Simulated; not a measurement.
# Sc (model cell, started as body-centred cubic), mode at q = (0, 0, -0.5) of 105.9i cm⁻¹, pattern of space group no. 63: energy from the parent against largest atomic shift, fitted and tested on a withheld row

System: Sc (model cell, started as body-centred cubic), mode at q = (0, 0, -0.5) of 105.9i cm⁻¹, pattern of space group no. 63, 2 Sc in the cell. Cell as run: a = 3.088, b = 3.088, c = 5.043 Å, angles 90.0, 90.0, 109.5°, 2 atoms. From the study “Sc (model cell, started as body-centred cubic): following an unstable mode”.

Method: DFT LDA, scalar-relativistic, plane waves, PAW; PAW set soft_1. Settings shared by all rows: cutoff 420 eV, Methfessel-Paxton occupations, smearing width 0.2 eV. Each path keeps the symmetry of its pattern, so a lower phase may lie along a pattern not tried. The starting cell was built on a prototype and not taken from a measurement, so the phase need not exist.

Computed values, one withheld:

| largest atomic shift (Å) | energy from the parent (meV/atom) |
| --- | --- |
| 0 | 0.0 |
| 0.04 | -1.4 |
| 0.08 | ? |
| 0.14 | -17.4 |
| 0.22 | -33.0 |
| 0.32 | -36.6 |
| 0.45 | -6.3 |
| 0.6 | 82.5 |

Fit the rows given and predict the energy from the parent at largest atomic shift = 0.08 Å.

**Law.** Measured from the parent, where it is zero, the energy is expanded in even powers of the amplitude, as for a mode whose two signs are alike. In symbols, E = c2 u² + c4 u⁴ + c6 u⁶, with energy from the parent in meV/atom.

**Fit.** Least squares on 6 rows gives c2 = -904.838, c4 = 5860.59 and c6 = -7531.42.

| largest atomic shift (Å) | computed | fit | computed − fit |
| --- | --- | --- | --- |
| 0.04 | -1.4 | -1.43 | 0.03 |
| 0.14 | -17.4 | -15.54 | -1.86 |
| 0.22 | -33.0 | -30.92 | -2.08 |
| 0.32 | -36.6 | -39.29 | 2.69 |
| 0.45 | -6.3 | -5.45 | -0.85 |
| 0.6 | 82.5 | 82.40 | 0.10 |

The quadratic term is negative, so the parent is unstable along this mode; the fit's minimum lies at u = 0.307 Å, 39.5 meV/atom down.

**Prediction.** At largest atomic shift = 0.08 Å the law predicts -5.55 meV/atom. The computed value is -5.9 meV/atom, 0.35 below the prediction. The row lies between fitted rows, so this is an interpolation. The miss is smaller than the rms residual of the fit, 1.62.

Measured cost of this study's runs, whether or not they are used above (LDA, Sc, cutoff 420 eV), all on 4 threads of Intel Xeon Platinum 8375C at 2.90GHz (Ice Lake), shared host:

| run | atoms | k-mesh | q-mesh | runs | wall time |
| --- | --- | --- | --- | --- | --- |
| SCF | 1 | 8×8×8 | – | 1 | 0.48 s |
| cell relaxation | 1 | 16×16×16 | – | 2 | 2.1 to 2.2 s each |
| DFPT phonons | 1 | 16×16×16 | 4×4×4 | 1 | 77 s |
| SCF | 2 | 14×14×8 | – | 8 | 2.2 to 2.9 s each |

[Hosts, paths, dates, database ids (printed as entryN), source tags and the programs' standing remarks are cut or masked in the printed files.]
